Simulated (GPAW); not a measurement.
**How all numerical settings together moves the magnetism of linear Fe chain, spacing 2.597 A**

Aim: see how far moments and order energies of linear Fe chain, spacing 2.597 A move with all numerical settings together, and what each rung costs.

Main program and level: GPAW 26.7.0; LDA; plane waves with GPAW's PAW setups, scalar-relativistic.

Most raw output is cut from this account.

## Step 1: The starting structure

The cell holds 1 atom: 1 Fe. Cell: a = 12.000 Å, b = 12.000 Å, c = 2.597 Å, α = 90.0°, β = 90.0°, γ = 90.0°. model lattice. Vacuum lies along a and b. The structure's axis is c.

## Step 2: Rung 1 (280 eV, mesh 1×1×4), start ferro +

Several settings change at once from rung to rung, from a quick look to a careful run; the headings and inputs name them.

File order1.py:

```python
import json
import numpy as np
from ase import Atoms
from ase.parallel import paropen, parprint
from gpaw import GPAW

atoms = Atoms(['Fe'],
    cell=[[12.0, 0.0, 0.0],
         [0.0, 12.0, 0.0],
         [0.0, 0.0, 2.597]],
    scaled_positions=[[0.5, 0.5, 0.0]],
    pbc=True,
    magmoms=[2.8])
atoms.calc = GPAW(mode={'name': 'pw', 'ecut': 280},
    xc='LDA',
    kpts={'size': (1, 1, 4), 'gamma': True},
    occupations={'name': 'fermi-dirac', 'width': 0.2},
    convergence={'density': 1e-05, 'energy': 1e-05},
    maxiter=200,
    symmetry={'tolerance': 1e-4},
    txt='order1.txt')
e = atoms.get_potential_energy(force_consistent=True)
res = {'free_energy': e, 'energy_sigma0': atoms.get_potential_energy(), 'fermi_energy': atoms.calc.get_fermi_level()}
res['moments'] = atoms.get_magnetic_moments().tolist()
res['total'] = atoms.get_magnetic_moment()
parprint('site moments (muB):', np.round(res['moments'], 3))
parprint(f"total moment: {res['total']:.3f} muB")
parprint(f'free energy: {e:.6f} eV')
atoms.calc.write('order1.gpw')
with paropen('results.json', 'w') as f:
    json.dump(res, f)
```

On the command line:

```bash
> OMP_NUM_THREADS=1 python3 order1.py > order1.log
```

Wall time 5.4 s (1 MPI rank of Intel Xeon 6975P-C (Granite Rapids), shared host); peak memory 0.18 GiB.

Numbers from this step:

| Quantity | Value |
| --- | --- |
| magnetization | 3.499 μB |
| final state | ferromagnetic |
| largest moment | 3.158 μB |

After 16 cycles the largest moment stands at 3.16 μB.

## Step 3: Rung 1 (280 eV, mesh 1×1×2), start antiferro q=(0,0,1/2) +-

The second start gives the energy difference between the two end states, the quantity that is followed up the ladder. Its q is in fractions of the reciprocal vectors of the first run's cell.

order2.py is the script of step 2 with these lines changed:

```diff
@@ -6,12 +6,13 @@
 
-atoms = Atoms(['Fe'],
+atoms = Atoms(['Fe', 'Fe'],
     cell=[[12.0, 0.0, 0.0],
          [0.0, 12.0, 0.0],
-         [0.0, 0.0, 2.597]],
-    scaled_positions=[[0.5, 0.5, 0.0]],
+         [0.0, 0.0, 5.194]],
+    scaled_positions=[[0.5, 0.5, 0.0],
+         [0.5, 0.5, 0.5]],
     pbc=True,
-    magmoms=[2.8])
+    magmoms=[2.8, -2.8])
 atoms.calc = GPAW(mode={'name': 'pw', 'ecut': 280},
     xc='LDA',
-    kpts={'size': (1, 1, 4), 'gamma': True},
+    kpts={'size': (1, 1, 2), 'gamma': True},
     occupations={'name': 'fermi-dirac', 'width': 0.2},
@@ -20,3 +21,3 @@
     symmetry={'tolerance': 1e-4},
-    txt='order1.txt')
+    txt='order2.txt')
 e = atoms.get_potential_energy(force_consistent=True)
@@ -28,3 +29,3 @@
 parprint(f'free energy: {e:.6f} eV')
-atoms.calc.write('order1.gpw')
+atoms.calc.write('order2.gpw')
 with paropen('results.json', 'w') as f:
```

On the command line:

```bash
> OMP_NUM_THREADS=1 python3 order2.py > order2.log
```

The job ended after 10 s (1 MPI rank; peak memory 0.24 GiB).

This step gave:

```
magnetization  : 0 μB
final state    : antiferromagnetic
largest moment : 3.043 μB
```

This start lies +109.5 meV a seeded atom from the first; its largest moment is 3.04 μB.

## Step 4: Rung 2 (380 eV, mesh 1×1×6), start ferro +

order1.py is the script of step 2 with these lines changed:

```diff
@@ -13,6 +13,6 @@
     magmoms=[2.8])
-atoms.calc = GPAW(mode={'name': 'pw', 'ecut': 280},
+atoms.calc = GPAW(mode={'name': 'pw', 'ecut': 380},
     xc='LDA',
-    kpts={'size': (1, 1, 4), 'gamma': True},
-    occupations={'name': 'fermi-dirac', 'width': 0.2},
+    kpts={'size': (1, 1, 6), 'gamma': True},
+    occupations={'name': 'fermi-dirac', 'width': 0.15},
     convergence={'density': 1e-05, 'energy': 1e-05},
```

On the command line:

```bash
> OMP_NUM_THREADS=1 python3 order1.py > order1.log
```

Run time: 9.1 s. Hardware: 1 MPI rank; peak memory 0.21 GiB.

This step gave:

- magnetization: 3.658 μB
- final state: ferromagnetic
- largest moment: 3.142 μB

The largest moment moves by -0.02 μB from rung 1, at 1.7 times its CPU time.

## Step 5: Rung 2 (380 eV, mesh 1×1×3), start antiferro q=(0,0,1/2) +-

order2.py is the script of step 3 with these lines changed:

```diff
@@ -14,6 +14,6 @@
     magmoms=[2.8, -2.8])
-atoms.calc = GPAW(mode={'name': 'pw', 'ecut': 280},
+atoms.calc = GPAW(mode={'name': 'pw', 'ecut': 380},
     xc='LDA',
-    kpts={'size': (1, 1, 2), 'gamma': True},
-    occupations={'name': 'fermi-dirac', 'width': 0.2},
+    kpts={'size': (1, 1, 3), 'gamma': True},
+    occupations={'name': 'fermi-dirac', 'width': 0.15},
     convergence={'density': 1e-05, 'energy': 1e-05},
```

On the command line:

```bash
> OMP_NUM_THREADS=1 python3 order2.py > order2.log
```

Run time: 16 s. Hardware: 1 MPI rank; peak memory 0.3 GiB.

This step gave:

| Item | Value |
| --- | --- |
| magnetization | 0 μB |
| final state | antiferromagnetic |
| largest moment | 3.059 μB |

This start lies +269.7 meV a seeded atom from the first, a change of +160.2 meV since rung 1; its largest moment is 3.06 μB.

## Step 6: Rung 3 (500 eV, mesh 1×1×10), start ferro +

order1.py is the script of step 4 with these lines changed:

```diff
@@ -13,6 +13,6 @@
     magmoms=[2.8])
-atoms.calc = GPAW(mode={'name': 'pw', 'ecut': 380},
+atoms.calc = GPAW(mode={'name': 'pw', 'ecut': 500},
     xc='LDA',
-    kpts={'size': (1, 1, 6), 'gamma': True},
-    occupations={'name': 'fermi-dirac', 'width': 0.15},
+    kpts={'size': (1, 1, 10), 'gamma': True},
+    occupations={'name': 'fermi-dirac', 'width': 0.1},
     convergence={'density': 1e-05, 'energy': 1e-05},
```

On the command line:

```bash
> OMP_NUM_THREADS=1 python3 order1.py > order1.log
```

Wall time 15 s (1 MPI rank); peak memory 0.27 GiB.

Numbers from this step:

```
magnetization  : 3.400 μB
final state    : ferromagnetic
largest moment : 3.109 μB
```

The largest moment moves by -0.03 μB from rung 2, at 1.6 times its CPU time.

## Step 7: Rung 3 (500 eV, mesh 1×1×5), start antiferro q=(0,0,1/2) +-

order2.py is the script of step 5 with these lines changed:

```diff
@@ -14,6 +14,6 @@
     magmoms=[2.8, -2.8])
-atoms.calc = GPAW(mode={'name': 'pw', 'ecut': 380},
+atoms.calc = GPAW(mode={'name': 'pw', 'ecut': 500},
     xc='LDA',
-    kpts={'size': (1, 1, 3), 'gamma': True},
-    occupations={'name': 'fermi-dirac', 'width': 0.15},
+    kpts={'size': (1, 1, 5), 'gamma': True},
+    occupations={'name': 'fermi-dirac', 'width': 0.1},
     convergence={'density': 1e-05, 'energy': 1e-05},
```

On the command line:

```bash
> OMP_NUM_THREADS=1 python3 order2.py > order2.log
```

The job ended after 37 s (1 MPI rank; peak memory 0.41 GiB).

Numbers from this step:

```
magnetization  : 0 μB
final state    : antiferromagnetic
largest moment : 2.991 μB
```

This start lies +261.2 meV a seeded atom from the first, a change of -8.5 meV since rung 2; its largest moment is 2.99 μB.

## Step 8: Rung 4 (700 eV, mesh 1×1×12), start ferro +

order1.py is the script of step 6 with these lines changed:

```diff
@@ -13,6 +13,6 @@
     magmoms=[2.8])
-atoms.calc = GPAW(mode={'name': 'pw', 'ecut': 500},
+atoms.calc = GPAW(mode={'name': 'pw', 'ecut': 700},
     xc='LDA',
-    kpts={'size': (1, 1, 10), 'gamma': True},
-    occupations={'name': 'fermi-dirac', 'width': 0.1},
+    kpts={'size': (1, 1, 12), 'gamma': True},
+    occupations={'name': 'fermi-dirac', 'width': 0.05},
     convergence={'density': 1e-05, 'energy': 1e-05},
```

On the command line:

```bash
> OMP_NUM_THREADS=1 python3 order1.py > order1.log
```

Elapsed: 30 s, on 1 MPI rank; peak memory 0.39 GiB.

Numbers from this step:

```
magnetization  : 3.500 μB
final state    : ferromagnetic
largest moment : 3.103 μB
```

The largest moment moves by -0.01 μB from rung 3, at 2.1 times its CPU time.

## Step 9: Rung 4 (700 eV, mesh 1×1×6), start antiferro q=(0,0,1/2) +-

order2.py is the script of step 7 with these lines changed:

```diff
@@ -14,6 +14,6 @@
     magmoms=[2.8, -2.8])
-atoms.calc = GPAW(mode={'name': 'pw', 'ecut': 500},
+atoms.calc = GPAW(mode={'name': 'pw', 'ecut': 700},
     xc='LDA',
-    kpts={'size': (1, 1, 5), 'gamma': True},
-    occupations={'name': 'fermi-dirac', 'width': 0.1},
+    kpts={'size': (1, 1, 6), 'gamma': True},
+    occupations={'name': 'fermi-dirac', 'width': 0.05},
     convergence={'density': 1e-05, 'energy': 1e-05},
```

On the command line:

```bash
> OMP_NUM_THREADS=1 python3 order2.py > order2.log
```

Elapsed: 1.8 min, on 1 MPI rank; peak memory 0.67 GiB.

Numbers from this step:

```
magnetization  : 0 μB
final state    : antiferromagnetic
largest moment : 3.072 μB
```

This start lies +327.2 meV a seeded atom from the first, a change of +66.1 meV since rung 3; its largest moment is 3.07 μB.

## Step 10: The rungs together

Ladder, by row:

| rung | cutoff (eV) | mesh | smearing (eV) | state from the first start | state from the second start | second less first (meV a seeded atom) | moment, first (μB) | moment, second (μB) | CPU time (s) |
| --- | --- | --- | --- | --- | --- | --- | --- | --- | --- |
| 1 | 280 | 1x1x4 | 0.2 | ferromagnetic | antiferromagnetic | 109.5 | 3.158 | 3.043 | 15.35 |
| 2 | 380 | 1x1x6 | 0.15 | ferromagnetic | antiferromagnetic | 269.7 | 3.142 | 3.059 | 25.12 |
| 3 | 500 | 1x1x10 | 0.1 | ferromagnetic | antiferromagnetic | 261.2 | 3.109 | 2.991 | 51.64 |
| 4 | 700 | 1x1x12 | 0.05 | ferromagnetic | antiferromagnetic | 327.2 | 3.103 | 3.072 | 141.1 |

## Step 11: Results

| Item | Value |
| --- | --- |
| range of the moment in the table, first start | 3.10 to 3.16 μB |
| range of CPU time | 15 s to 2.4 min |
| range of the energy difference | 110 to 327 meV a seeded atom |

What this shows: Only the last rung can serve as the reference, and the rung before it is still 66 meV away, so convergence is not shown. The first start ends lower on every rung of the table; whether functional and cell give the true order is another question.

[Logs and program files are shortened in this print: banners, set-up blocks, solver, clock and traceback lines can be left out without a mark of their own.]

[Logs are printed without paths, hosts, clocks, repeated set-up lines and the standing remarks that a program may print on its own settings, such as how far it seeks lower states.]

[Hosts, paths, dates, database ids (printed as entryN), source tags and the programs' standing remarks are cut or masked in the printed files.]

[Where a cell is said to come from a database of computed structures, the database is the Materials Project.]
